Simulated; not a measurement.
# Os on Al(111), three quarters in the top layer, both faces: core shifts and d bands, part 2 of 3

Wanted: the photoemission signature of Os on Al(111), three quarters in the top layer, both faces. Spin–orbit coupling is left out of the bands throughout.

DFT, PBE, plane-wave PAW, default files, scalar-relativistic (the session's first sound run).

So far, work function, upper face (eV): step 2 (the clean face) 4.09; step 3 (relaxation) 4.75.

## (4) Bands by layer (continued)

Peaks of A(k,E) at the labelled points: for each region the eleven nearest the zero at most, each over 6 % of that point's highest, less those above the energy where the solved bands run out; weight and spread sum the levels within three half widths or 0.3 eV, so near peaks share levels. Peaks of the spectral function, the first 40 of 98 rows:

```csv
point,weight on,E (eV),A (1/eV),weight near the peak,rms spread of levels (eV)
K,total,-2.04,3.715,2.699,0.17
K,total,-1.82,3.341,1.663,0.145
K,total,-1.34,2.921,1.528,0.165
K,total,-1.18,3.816,1.494,0.117
K,total,-0.54,1.368,0.782,0.128
K,total,-0.24,3.492,1.316,0.081
K,total,0.52,1.701,0.762,0.1
K,total,0.7,2.109,0.943,0.167
K,total,1.1,1.889,0.557,0.067
K,total,1.46,1.609,0.391,0.042
K,total,2.02,1.363,0.337,0.043
K,top,-2.04,1.081,0.81,0.174
K,top,-1.82,0.992,0.5,0.148
K,top,-1.18,1.702,0.586,0.105
K,top,-0.54,0.515,0.243,0.136
K,top,-0.18,1.171,0.432,0.079
K,top,0.5,0.617,0.271,0.101
K,top,0.7,0.733,0.352,0.176
K,top,0.98,0.531,0.341,0.183
K,top,1.1,0.606,0.195,0.071
K,top,1.46,0.415,0.1,0.048
K,top,2.02,0.466,0.12,0.046
K,middle,-2.18,2.155,0.969,0.142
K,middle,-1.82,1.346,0.659,0.14
K,middle,-1.34,1.173,0.373,0.132
K,middle,-1,0.297,0.08,0.118
K,middle,-0.54,0.33,0.288,0.105
K,middle,-0.26,1.237,0.486,0.131
K,middle,0.52,0.46,0.214,0.095
K,middle,0.7,0.628,0.233,0.132
K,middle,1.12,0.669,0.163,0.047
K,middle,1.46,0.763,0.187,0.034
K,middle,2.02,0.424,0.097,0.029
Γ,total,-2.36,2.212,0.641,0.045
Γ,total,-1.52,2.074,0.635,0.097
Γ,total,-1.18,2.122,1.054,0.128
Γ,total,-0.96,2.858,1.024,0.11
Γ,total,-0.32,4.81,2.011,0.111
Γ,total,0.06,4.811,2.258,0.142
Γ,total,0.2,4.94,1.895,0.081
```

The DOS has structure finer than the step of the table below, so its rows give means over 0.5 eV, whole bins alone (the curve runs from -12.8 to 2.92 eV). Peaks (eV: height): total -4.08: 14.3, -1.88: 19.2, -1.27: 14.8, -0.17: 16.5; Os 5d -3.98: 8.10, -1.88: 11.7, -1.27: 9.39, 0.12: 10.8; Al 3p -4.08: 4.14, -1.88: 5.11, 1.43: 4.30, 1.93: 4.71; Al 3s -5.67: 1.61, -4.67: 2.08, -2.77: 1.58, 2.33: 2.37; Os 6s -4.67: 0.784, -4.08: 0.753, -1.77: 0.914, -0.17: 0.602.

* holds the states left over by the projection beside any projected weight of its own. DOS against E, zero at the Fermi level; means over each step; values in states/eV/cell:

```csv
E (eV),total,Os 5d,Al 3p,Al 3s,Os 6s,Os 6p*
-12.0,0,0,0,0,0,0
-11.5,4.5e-4,0,6.4e-5,3.4e-4,4.2e-5,0
-11.0,0.428,6.8e-4,0.0876,0.302,0.0364,0.00101
-10.5,1.19,0.00412,0.415,0.692,0.0785,0.00351
-10.0,1.61,0.00910,0.737,0.733,0.124,0.00699
-9.5,2.42,0.0204,1.19,0.972,0.221,0.0140
-9.0,2.48,0.0382,1.34,0.900,0.181,0.0170
-8.5,2.93,0.0728,1.62,0.972,0.242,0.0218
-8.0,3.64,0.123,2.00,1.13,0.358,0.0296
-7.5,3.70,0.173,2.06,1.11,0.326,0.0347
-7.0,4.44,0.339,2.39,1.30,0.358,0.0431
-6.5,5.11,0.569,2.66,1.39,0.441,0.0515
-6.0,5.69,0.961,2.74,1.42,0.500,0.0613
-5.5,6.29,1.49,2.73,1.51,0.497,0.0716
-5.0,8.09,2.63,2.93,1.83,0.600,0.0962
-4.5,10.7,4.69,3.39,1.82,0.694,0.123
-4.0,13.2,7.37,3.77,1.28,0.659,0.149
-3.5,11.2,6.96,2.93,0.781,0.351,0.153
-3.0,14.3,8.73,3.84,1.25,0.281,0.216
-2.5,16.1,9.93,4.09,1.34,0.492,0.233
-2.0,17.8,10.8,4.82,1.16,0.729,0.301
-1.5,14.2,8.63,3.77,0.784,0.699,0.317
-1.0,12.6,7.83,3.02,0.906,0.487,0.361
-0.5,13.6,8.10,3.27,1.29,0.480,0.496
0.0,16.2,10.4,3.59,1.19,0.538,0.544
0.5,12.8,7.11,3.46,1.24,0.426,0.521
1.0,9.17,3.67,3.29,1.35,0.385,0.473
1.5,8.51,2.01,3.91,1.61,0.357,0.628
2.0,9.64,2.59,4.17,1.83,0.302,0.753
2.5,11.1,3.49,4.21,2.05,0.399,0.902
```

Sums over each group's atoms; a table of it gives point samples, which can step over narrow peaks. Table of DOS of the group by E, zero at the Fermi level; 7 of 12 lines; values in states/eV:

```csv
E (eV),layer 1: Os 5d,other layers: Os 5d,other layers: Al 3p,layer 3: Al 3p,layer 2: Al 3p,other layers: Al 3s,layer 3: Al 3s
-12,0,0,0,0,0,0,0
-11,2.7e-4,2.7e-4,0.0294,0.0136,0.0246,0.0828,0.120
-10,0.00429,0.00429,0.195,0.312,0.178,0.233,0.234
-9,0.0192,0.0192,0.403,0.545,0.371,0.351,0.202
-8,0.0619,0.0619,0.734,0.526,0.686,0.421,0.279
-7,0.167,0.167,0.874,0.628,0.819,0.500,0.294
-6,0.476,0.476,0.988,0.699,0.903,0.554,0.289
-5,1.26,1.26,1.05,0.733,0.899,0.700,0.411
-4,3.84,3.84,1.40,1.08,1.10,0.493,0.304
-3,4.28,4.28,1.52,0.806,1.25,0.359,0.518
-2,5.56,5.56,1.77,1.39,1.14,0.393,0.400
-1,3.83,3.83,0.940,1.07,0.653,0.272,0.363
0,5.33,5.33,1.19,1.20,0.936,0.404,0.354
1,1.76,1.76,1.19,0.786,0.830,0.476,0.371
2,1.27,1.27,1.68,0.921,1.09,0.589,0.609
```

This run's widths, added to any smearing of the DOS itself: Gaussian 0.35 eV, Lorentzian 0.2 eV plus 0.08 an eV of depth. Intensity against binding energy, zero at the Fermi level; values in % of the maximum within 13 eV:

```csv
binding energy (eV),21.2 eV,150 eV,1253.6 eV,1486.7 eV,8047.8 eV
-1.0,3.59,3.79,3.63,3.62,3.63
-0.5,7.99,8.08,8.03,8.02,8.03
0.0,52.5,50.8,52.5,52.5,52.5
0.5,80.0,80.0,80.4,80.3,80.3
1.0,80.0,78.2,80.0,80.0,80.0
1.5,88.5,87.6,88.5,88.5,88.8
2.0,99.7,99.8,99.7,99.7,99.6
2.5,93.5,94.1,93.7,93.6,93.0
3.0,83.3,84.8,83.5,83.4,82.5
3.5,70.4,72.9,70.8,70.7,70.4
4.0,63.0,71.7,64.2,64.1,64.5
4.5,46.2,62.9,48.6,48.4,49.2
5.0,29.9,50.7,32.8,32.5,33.5
5.5,19.3,41.5,22.2,21.8,22.8
6.0,13.1,35.9,15.9,15.6,16.6
6.5,8.92,31.5,11.7,11.4,12.3
7.0,6.17,27.5,8.77,8.47,9.27
7.5,4.33,24.0,6.74,6.46,7.21
8.0,3.24,21.4,5.50,5.24,5.95
8.5,2.46,18.5,4.47,4.24,4.80
9.0,1.89,15.9,3.70,3.49,3.93
9.5,1.50,13.8,3.15,2.97,3.35
10.0,1.18,10.9,2.55,2.40,2.67
10.5,0.929,8.04,1.98,1.86,2.04
11.0,0.711,5.15,1.38,1.31,1.42
11.5,-,2.93,0.900,0.862,0.925
12.0,-,1.88,0.653,0.631,0.672
12.5,-,1.37,0.521,0.506,0.535
```

Maxima picked by a test of local sharpness, so broad peaks and shoulders can be missing; peaks within 0.45 eV of a curve's cut are left out. Valence peaks, by row:

```csv
photon energy (eV),binding energy (eV),height (% of the maximum within 13 eV),main shell,its share (%)
21.2,1.95,100,Os 5d,98.7
21.2,0.35,81.72,Os 5d,98.41
150,3.95,71.87,Os 5d,55.96
150,1.95,100,Os 5d,63.08
150,0.4,81.3,Os 5d,63.02
1254,1.95,100,Os 5d,95.46
1254,0.35,82.01,Os 5d,94.85
1487,1.95,100,Os 5d,95.86
1487,0.35,81.98,Os 5d,95.27
8048,1.95,100,Os 5d,93.7
8048,0.35,81.99,Os 5d,93.12
```

From the Fermi level. Planar mean, electrostatic potential against z:

z (Å), planar mean, electrostatic potential (eV) and a bar from the least value:
```
      0.0        4.8 ##############################
      0.5        4.8 ##############################
      1.0        4.8 ##############################
      1.5        4.8 ##############################
      2.0        4.8 ##############################
      2.5        4.8 ##############################
      3.0        4.8 ##############################
      3.5        4.7 ##############################
      4.0        4.7 ##############################
      4.5        4.7 ##############################
      5.0        4.6 ##############################
      5.5        4.2 #############################
      6.0        2.7 ###########################
      6.5       -2.4 ####################
      7.0      -12.0 ######
      7.5      -15.9 
      8.0       -8.6 ###########
      8.5       -3.0 ###################
      9.0       -6.5 ##############
      9.5       -7.4 ############
     10.0       -5.2 ################
     10.5       -0.8 ######################
     11.0       -4.5 #################
     11.5       -7.4 ############
     12.0       -7.0 #############
     12.5       -2.5 ###################
     13.0       -1.6 #####################
     13.5       -6.6 ##############
     14.0       -7.3 ############
     14.5       -5.4 ###############
     15.0       -3.4 ##################
     15.5      -11.9 ######
     16.0      -15.8 
     16.5       -8.7 ##########
     17.0       -0.1 #######################
     17.5        3.4 ############################
     18.0        4.4 #############################
     18.5        4.7 ##############################
     19.0        4.7 ##############################
     19.5        4.7 ##############################
     20.0        4.8 ##############################
     20.5        4.8 ##############################
     21.0        4.8 ##############################
     21.5        4.8 ##############################
     22.0        4.8 ##############################
     22.5        4.8 ##############################
     23.0        4.8 ##############################
```

The intensity has structure finer than the step of the table below, so its rows give means over 0.5 eV, whole bins alone (the curve runs from -12.8 to 1.43 eV). Peaks (eV: height): Os L-beta5 -2.27: 100.0; Al K-beta -1.98: 99.9; Al K-beta, E along x -2.08: 90.2; Al K-beta, E along y -1.98: 90.9; Al K-beta, E along z -1.98: 119.

Shapes are the site's partial DOS without matrix elements, which overweights lines from ligand s bands. Table of intensity by emission energy less the core level's binding energy, zero at the Fermi level; means over each step; values in % of the unpolarised maximum:

```csv
emission energy less the core level's binding energy (eV),Os L-beta5,Al K-beta,"Al K-beta, E along x","Al K-beta, E along y","Al K-beta, E along z","Al L2,3"
-12.5,8.96,2.72,2.77,2.79,2.61,3.22
-12.0,9.93,3.61,3.69,3.71,3.44,4.93
-11.5,11.1,5.20,5.33,5.35,4.90,9.12
-11.0,12.4,8.16,8.46,8.49,7.52,19.3
-10.5,13.9,12.8,13.5,13.5,11.4,30.9
-10.0,15.8,18.7,19.6,19.6,17.0,39.1
-9.5,18.0,25.0,26.1,26.1,22.9,46.2
-9.0,20.7,30.8,32.3,32.3,27.7,49.4
-8.5,23.8,36.8,37.9,38.0,34.5,53.8
-8.0,27.6,42.8,43.1,43.4,42.0,59.6
-7.5,32.1,48.0,47.9,48.5,47.6,63.8
-7.0,37.5,53.3,52.2,53.2,54.4,70.1
-6.5,43.8,58.3,56.0,57.5,61.4,75.7
-6.0,51.0,62.3,59.4,61.4,66.0,80.2
-5.5,59.0,65.3,62.5,65.1,68.4,86.2
-5.0,67.5,69.6,68.3,70.2,70.4,96.1
-4.5,76.2,76.0,77.0,78.3,72.7,95.2
-4.0,84.3,79.2,81.9,82.7,73.1,73.9
-3.5,91.4,79.2,79.8,79.3,78.5,56.3
-3.0,96.6,86.2,83.1,80.0,95.6,70.1
-2.5,99.4,93.6,88.5,83.5,109,74.9
-2.0,99.6,98.9,89.5,89.6,117,66.0
-1.5,96.8,89.2,82.8,82.6,102,51.1
-1.0,91.2,76.3,74.3,72.8,81.5,54.8
-0.5,83.4,70.7,71.5,67.6,72.1,73.7
0.0,74.0,45.3,44.5,43.1,45.0,39.8
0.5,64.0,14.2,13.7,13.4,14.3,2.39
1.0,54.3,6.77,6.59,6.45,7.04,1.42
```

Sums over each group's atoms; left-over states aren't shared out by site. Site centres, by row:

```csv
group,element,shell,occupied states,centre of occupied part (eV),centre up to the window's top (eV)
layer 1,Al,3s,1.126,-4.78,-3.401
layer 1,Al,3p,1.958,-3.027,-1.128
layer 1,Os,6s,2.282,-4.382,-3.149
layer 1,Os,5d,21.17,-2.474,-1.65
layer 2,Al,3s,3.431,-5.548,-3.481
layer 2,Al,3p,8.23,-4.52,-2.905
layer 3,Al,3s,3.635,-4.893,-2.964
layer 3,Al,3p,8.44,-4.224,-2.707
other layers,Al,3s,4.557,-5.358,-3.462
other layers,Al,3p,10.19,-4.233,-2.504
other layers,Os,6s,2.282,-4.382,-3.149
other layers,Os,5d,21.17,-2.474,-1.65
```

The broadened DOS, unweighted empty DOS by E, zero at the Fermi level; read off at these points:

```csv
E (eV),"broadened DOS, unweighted empty DOS (states/eV/cell)"
-0.93,1.3e-4
-0.82,0.00100
-0.72,0.00603
-0.62,0.0296
-0.42,0.391
-0.33,1.06
-0.23,2.38
-0.12,4.48
-0.03,7.13
0.07,9.77
0.17,11.8
0.38,13.0
0.47,12.7
0.57,12.2
0.68,11.5
0.78,10.8
0.88,10.1
0.97,9.49
1.07,9.06
1.27,8.73
1.38,8.67
1.48,8.59
1.57,8.55
1.68,8.62
1.77,8.84
1.88,9.19
2.08,10.0
2.17,10.4
2.27,10.7
2.38,10.9
```

Recipe: projected DOS times atomic cross section and asymmetry factor (unpolarised light, 90° from the beam), occupied states only, Fermi edge at 77 K, a Lorentzian width of 0.2 eV growing by 0.08 eV per eV of binding energy, and a resolution of 0.35 eV. Each atom is damped by exp[−depth/(λ cos θ)], θ = 0° from the normal, λ from the universal curve. Curves are cut 10 eV under the photon energy, above any shell that the free atom's threshold puts out of reach, or at the lower edge of the window: 11.2 eV at 21.2 eV, 12.8 eV at 150 eV, 12.8 eV at 1253.6 eV, 12.8 eV at 1486.7 eV and 12.8 eV at 8047.8 eV. A star in tables and legends marks shells that hold the states left over by the projection (1.4 % of the filled ones), a stand-in for orbitals that the files don't project on. Matrix elements of the solid and inelastic losses aren't modelled, nor non-dipole terms, which matter above 3 keV.

Share of each shell in the spectrum's area (%), by photon energy:

```csv
shell,21.2 eV,150 eV,1253.6 eV,1486.7 eV,8047.8 eV
Al 3s,1.2,20.8,5.9,5.4,4.7
Al 3p,0.8,28.4,1.5,1.1,0.2
Os 6s,0.1,2.0,1.5,1.6,5.7
Os 5d,97.6,48.6,90.9,91.7,88.8
```

Regions along c: top from 13.4 to 20.3 Å, middle from 10.0 to 13.4 Å.

The largest force component on a free atom is 0.075 eV/Å, so the geometry isn't quite at rest for these settings. At the Fermi level the DOS is 16.44 states/eV a cell, and on the broadened curves Os 5d holds 65 % of the total there.

## (5) Core levels by total-energy differences

XPS shifts tell sites apart. Each chosen atom gets a core hole in a self-consistent pass of its own.

Input file input.yaml:

```yaml
crystal:
  lattice:
    - [5.713422792, 0.0, 0.0]
    - [2.856711396, 4.9479692804, 0.0]
    - [0.0, 0.0, 23.3299803501]
  atoms:
    - { symbol: Os, position: [-0.0331165542, 0.0163350978, 0.6815346464] }
    - { symbol: Os_h, position: [0.5167814564, 0.0163350978, 0.6815346464] }
    - { symbol: Os_h, position: [0.0247709668, 0.4504580665, 0.6805251622] }
    - { symbol: Al_h, position: [0.477247353, 0.5455052939, 0.6982194498] }
    - { symbol: Al_h, position: [0.8232593427, 0.3370906628, 0.5963459434] }
    - { symbol: Al, position: [0.3396499945, 0.3370906628, 0.5963459434] }
    - { symbol: Al, position: [0.8444383783, 0.8111232434, 0.5986680179] }
    - { symbol: Al, position: [0.3288246471, 0.8423507058, 0.5991220924] }
    - { symbol: Al_h, position: [0.1666666667, 0.1666666667, 0.5] }
    - { symbol: Al, position: [0.6666666667, 0.1666666667, 0.5] }
    - { symbol: Al, position: [0.1666666667, 0.6666666667, 0.5] }
    - { symbol: Al, position: [0.6666666667, 0.6666666667, 0.5] }
    - { symbol: Al, position: [0.0100739907, -0.0037573295, 0.4036540566] }
    - { symbol: Al, position: [0.4936833388, -0.0037573295, 0.4036540566] }
    - { symbol: Al, position: [-0.011105045, 0.52221009, 0.4013319821] }
    - { symbol: Al, position: [0.5045086862, 0.4909826276, 0.4008779076] }
    - { symbol: Os, position: [0.8664498875, 0.3169982356, 0.3184653536] }
    - { symbol: Os, position: [0.3165518769, 0.3169982356, 0.3184653536] }
    - { symbol: Os, position: [0.8085623666, 0.8828752668, 0.3194748378] }
    - { symbol: Al, position: [0.3560859803, 0.7878280394, 0.3017805502] }
kpoints:
  mp_grid: { grid: [12, 12, 1] }
scf:
  occupations: { method: fermi_dirac, width: 0.05 }
  n_extra_bands: 16
hamiltonian:
  xc: pbe
  pseudopotentials: { kind: paw }
output:
  forces: true
  write_potential: true
  volumetric_format: []
  core_levels:
    shells: { Al_h: "2p", Os_h: "4f" }
    counted_from: fermi_level
    add_spin: false
```

Started as:

```
$ dft run input.yaml --threads 4 --pin off --max-ram 14336MiB --backend cpu --events-out ev --progress --plain --runs-dir out
```

Run time: 21 min. Hardware: 4 threads of Arm Neoverse V1, shared host; peak memory 3.2 GiB.

This step gave:

```yaml
symmetry_operations: 1
```

Each level is the free energy with the hole less that without it. The electron goes to the Fermi level, so the difference is a binding energy from E_F. The hole's nearest image is 5.7 Å away, and the holes carry no spin, so absolute levels are rough.

```csv
atom,region,shell,level (eV),shift (eV),j lines (eV),doubts
Os2,layer 1,4f,50.51,+0.11,52.04 / 49.36,-
Os3,layer 1,4f,50.40,+0.00,51.93 / 49.25,-
Al4,layer 1,2p,73.18,+0.39,73.46 / 73.05,-
Al5,layer 2,2p,72.71,-0.08,72.99 / 72.58,-
Al9,layer 3,2p,72.80,+0.00,73.07 / 72.66,-
```

Levels of p, d and f shells are means over their two j lines, weighted by degeneracy; the splitting comes from the atom's own solve. Shifts count from the last listed atom of each element.

The Os 4f lines of the listed atoms alone (other atoms of the cell aren't counted), as Gaussians 0.8 eV wide, no depth weighting. Table of intensity by Os 4f level; read off at these points:

```csv
Os 4f level (eV),intensity (%)
47.80,0.00691
48.00,0.0750
48.20,0.576
48.40,3.14
48.60,12.2
48.80,34.0
49.00,67.4
49.20,95.4
49.30,100.0
49.40,96.3
49.60,69.4
49.80,35.7
50.00,13.1
50.20,3.44
50.40,0.644
50.60,0.109
50.80,0.215
51.00,1.29
51.20,5.71
51.40,18.0
51.60,40.6
51.80,65.2
52.00,74.9
52.20,61.3
52.40,35.9
52.60,15.0
52.80,4.46
53.00,0.946
53.20,0.143
53.40,0.0154
```

The Al 2p lines of the listed atoms alone (other atoms of the cell aren't counted), as Gaussians 0.8 eV wide, no depth weighting. Intensity against Al 2p level; read off at these points:

```csv
Al 2p level (eV),intensity (%)
71.10,0.00315
71.20,0.0110
71.30,0.0356
71.40,0.105
71.50,0.285
71.60,0.714
71.70,1.64
71.80,3.46
71.90,6.74
72.00,12.1
72.10,20.0
72.20,30.7
72.30,43.8
72.40,58.2
72.50,72.4
72.60,84.9
72.70,94.1
72.80,99.1
72.86,100.0
72.90,99.7
73.00,95.8
73.10,88.0
73.20,77.5
73.30,65.2
73.40,52.5
73.50,40.4
73.60,29.8
73.70,20.9
73.80,14.0
73.90,8.89
74.00,5.32
74.10,2.99
74.20,1.57
74.30,0.764
74.40,0.345
74.50,0.144
74.60,0.0552
74.70,0.0195
74.80,0.00635
```

[end of part 2 of 3]

[Logs are printed without paths, hosts, clocks, repeated set-up lines and the standing remarks that a program may print on its own settings, such as how far it seeks lower states.]

[Hosts, paths, dates, database ids (printed as entryN), source tags and the programs' standing remarks are cut or masked in the printed files.]

[Maps of the electrostatic potential energy from the program leave out the sawtooth potential of an applied field or a dipole correction, so their vacuum need not be flat; work functions include it.]
